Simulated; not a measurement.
# The 2H-MoSe2 bilayer (2H stacking) under a gate, part 2 of 2

How does the 2H-MoSe2 bilayer (2H stacking) take up charge from its gate?

Plane-wave DFT, LDA, built-in PAW (the session's first sound run).

So far. Step 9 (Gated layer, added electrons -10×10¹³ per cm²): Against the uncharged case this takes -9.81 V.

### 11. Relaxing the charged layer, added electrons -10×10¹³ per cm²

This step: plane-wave DFT, LDA, built-in PAW.

The charged layer is pulled towards the gate and its bonds change, so the atoms are relaxed with one height held.

File input.yaml:

```yaml
crystal:
  lattice:
    - [3.2462035272, 0.0, 0.0]
    - [-1.6231017636, 2.8112947204, 0.0]
    - [0.0, 0.0, 49.8720709938]
  atoms:
    - { symbol: Se, position: [0.3333333333, 0.6666666667, 0.4030311876] }
    - { symbol: Mo, position: [0.0, 0.0, 0.4362094431] }
    - { symbol: Se, position: [0.3333333333, 0.6666666667, 0.4694693801] }
    - { symbol: Se, position: [0.0, 0.0, 0.5305306199] }
    - { symbol: Mo, position: [0.3333333333, 0.6666666667, 0.5637905569] }
    - { symbol: Se, position: [0.0, 0.0, 0.5969688124] }
  periodic: [true, true, false]
  symmetry: { detect: true }
total_charge: 0.09126
kpoints:
  mp_grid: { grid: [18, 18, 1] }
hamiltonian:
  xc: lda
scf:
  occupations: { method: fermi_dirac, width: 0.05 }
  convergence: { dr2_threshold: 1.0e-09 }
relax:
  f_tol: 0.003
  max_steps: 50
  constraints: [{ site: 3, fix: z }]
external_charges:
  - { charge: 0, barrier: 10, axis: 3, height: 34.272, sigma: 0.25 }
  - { charge: -0.09126, axis: 3, height: 35.772, sigma: 0.5 }
output:
  write_potential: true
  write_density: true
  volumetric_format: npy
```

Command:

```sh
$ dft run input.yaml --threads 4 --pin off --max-ram 12288MiB --backend cpu --events-out ev --progress --plain --runs-dir out
```

The job ended after 2.4 min (4 threads of Arm Neoverse V1, shared host; peak memory 1.2 GiB).

Relaxation path:

| step | energy less that of the first step (eV) | largest force component (eV/Å) |
| --- | --- | --- |
| 1 | 0.0000 | 0.2320 |
| 2 | -0.0017 | 0.1274 |
| 3 | -0.0030 | 0.0076 |
| 4 | -0.0030 | 0.0018 |

The run keeps the 6 symmetry operations that it works with, so distortions that break them were not tested.

The atoms that moved most (Å):

```csv
atom,dx,dy,dz,length
Mo2,0.000,0.000,0.082,0.082
Se1,0.000,0.000,0.081,0.081
Se3,0.000,0.000,0.079,0.079
Se6,0.000,0.000,0.007,0.007
Mo5,0.000,0.000,-0.005,0.005
```

The relaxed structure:

```xyz
6
Lattice="3.2462 0.0000 0.0000 -1.6231 2.8113 0.0000 0.0000 0.0000 49.8721" Properties=species:S:1:pos:R:3
Se    0.0000    1.8742   20.1809
Mo    0.0000    0.0000   21.8364
Se    0.0000    1.8742   23.4926
Se    0.0000    0.0000   26.4587
Mo    0.0000    1.8742   28.1123
Se    0.0000    0.0000   29.7794
```

Numbers from this step:

* energy at zero smearing: -31222.1181 eV
* potential beyond the upper barrier and gate, less the barrier, from the Fermi level: 14.51 eV

The relaxation took 4 steps and lowered the energy by 0.0030 eV; the largest force on the free atoms ends at 0.0018 eV/Å.

### 12. Relaxing the charged layer, added electrons 10×10¹³ per cm²

Changes to input.yaml since step 11:

```diff
@@ -14,3 +14,3 @@
   symmetry: { detect: true }
-total_charge: 0.09126
+total_charge: -0.09126
 kpoints:
@@ -28,3 +28,3 @@
   - { charge: 0, barrier: 10, axis: 3, height: 34.272, sigma: 0.25 }
-  - { charge: -0.09126, axis: 3, height: 35.772, sigma: 0.5 }
+  - { charge: 0.09126, axis: 3, height: 35.772, sigma: 0.5 }
 output:
```

It took 2.2 min on 4 threads; peak memory 1.2 GiB.

Relaxation path:

```
step  energy less that of the first step (eV)  largest force component (eV/Å)
   1                                   0.0000                          0.1312
   2                                  -0.0007                          0.0840
   3                                  -0.0015                          0.0078
   4                                  -0.0015                          0.0008
```

Forces are held to the 6 operations that the run works with; a distortion that breaks them can't arise in this run.

The atoms that moved most (Å):

```
atom     dx     dy     dz  length
 Se3  0.000  0.000  0.026   0.026
 Mo2  0.000  0.000  0.025   0.025
 Se1  0.000  0.000  0.025   0.025
 Se6  0.000  0.000  0.016   0.016
 Mo5  0.000  0.000  0.013   0.013
```

The relaxed structure:

```xyz
6
Lattice="3.2462 0.0000 0.0000 -1.6231 2.8113 0.0000 0.0000 0.0000 49.8721" Properties=species:S:1:pos:R:3
Se    0.0000    1.8742   20.1248
Mo    0.0000    0.0000   21.7800
Se    0.0000    1.8742   23.4398
Se    0.0000    0.0000   26.4587
Mo    0.0000    1.8742   28.1305
Se    0.0000    0.0000   29.7879
```

Numbers from this step:

```
energy at zero smearing                                                             : -31223.0107 eV
potential beyond the upper barrier and gate, less the barrier, from the Fermi level : -4.220 eV
```

The relaxation took 4 steps and lowered the energy by 0.0015 eV; the largest force on the free atoms ends at 8.1e-4 eV/Å.

### 13. Varying the input: basis.xc_grid = 1

A run with a changed input: it repeats the earlier run at 1 × 10¹³ added electrons per cm² with basis.xc_grid to 1.

input.yaml, the sections that differ from step 12:

```yaml
total_charge: -0.009126
kpoints:
  mp_grid: { grid: [48, 48, 1] }
scf:
  occupations: { method: fermi_dirac, width: 0.02585 }
  convergence: { dr2_threshold: 1.0e-10 }
output:
  forces: true
  eigenvalues: true
  write_potential: true
  write_density: true
  volumetric_format: npy
external_charges:
  - { charge: 0, barrier: 10, axis: 3, height: 34.272, sigma: 0.25 }
  - { charge: 0.009126, axis: 3, height: 35.772, sigma: 0.5 }
basis:
  xc_grid: 1
# crystal, hamiltonian: as in step 12
# relax: removed
```

Elapsed: 5.2 min, on 4 threads; peak memory 3.3 GiB; 21 min of CPU time.

Numbers from this step:

| Item | Value |
| --- | --- |
| energy at zero smearing | -31223.0341 eV |
| potential beyond the upper barrier and gate, less the barrier, from the Fermi level | 3.334 eV |

```
                                                                                quantity  this run  earlier run  difference
potential beyond the upper barrier and gate, less the barrier, from the Fermi level (eV)     3.334        3.334           0
```

Nothing in the table moves by 0.01 in its unit.

### 14. Varying the input

This step: plane-wave DFT, LDA, built-in PAW, but for the change named below.

Another changed input: it repeats the earlier run at 1 × 10¹³ added electrons per cm² with scf.occupations.method from fermi_dirac to gaussian, scf.occupations.width from 0.02585 to 0.1 and hamiltonian.xc from lda to pbesol.

Changes to input.yaml since step 13:

```diff
@@ -18,5 +18,5 @@
 hamiltonian:
-  xc: lda
+  xc: pbesol
 scf:
-  occupations: { method: fermi_dirac, width: 0.02585 }
+  occupations: { method: gaussian, width: 0.1 }
   convergence: { dr2_threshold: 1.0e-10 }
@@ -31,3 +31 @@
   - { charge: 0.009126, axis: 3, height: 35.772, sigma: 0.5 }
-basis:
-  xc_grid: 1
```

It took 5.4 min on 4 threads; peak memory 3.4 GiB.

Numbers from this step:

```
energy at zero smearing                                                             : -31496.0457 eV
potential beyond the upper barrier and gate, less the barrier, from the Fermi level : 3.147 eV
```

Force by atom:

```csv
atom,x (eV/Å),y (eV/Å),z (eV/Å),size
Se1,0.000,0.000,-0.276,0.276
Mo2,0.000,0.000,-0.002,0.002
Se3,0.000,0.000,0.207,0.207
Se4,0.000,0.000,-0.219,0.219
Mo5,0.000,0.000,0.022,0.022
Se6,0.000,0.000,0.268,0.268
```

```
                                                                                quantity  this run  earlier run  difference
potential beyond the upper barrier and gate, less the barrier, from the Fermi level (eV)     3.147        3.334       -0.19
```

It moves by -0.187 eV.

### 15. Outcome

```json
{"gap with uncharged gates": "1.10 eV", "gate voltage at 10×10¹³ holes per cm²": "-9.81 V", "gate voltage at 10×10¹³ electrons per cm²": "+9.05 V", "total capacitance near 6.5×10¹³ holes per cm²": "1.73 µF/cm²"}
```

In words: Putting 10×10¹³ holes per cm² on the layer takes -9.81 V on the gate; how far the Fermi level moves against the bands is taken for single layers without spin and with an even electron count alone. Between the first holes and the first electrons the voltage runs over 2.88 V: the drop across the plates for that charge, plus the way of the Fermi level through the region of the 1.10 eV gap. The zero of the voltage lies where the smearing puts the uncharged Fermi level. Plates 6 Å apart would give 1.48 µF/cm² in vacuum; the computed total runs from 1.1 to 1.93 µF/cm². A value over that of the plates means that the screening charge has its centre outside the outer atoms; a low density of states works the other way. Few carriers sample few k-points, so the slopes at the lowest densities depend on the mesh and on the temperature. The gates are charged sheets behind model barriers, not atoms. Spin-orbit coupling is left out, which matters for the bands of elements this heavy.

[Logs are printed without paths, hosts, clocks, repeated set-up lines and the standing remarks that a program may print on its own settings, such as how far it seeks lower states.]

[Hosts, paths, dates, database ids (printed as entryN), source tags and the programs' standing remarks are cut or masked in the printed files.]

[Maps of the electrostatic potential energy from the program leave out the sawtooth potential of an applied field or a dipole correction, so their vacuum need not be flat; planar profiles and work functions include it.]
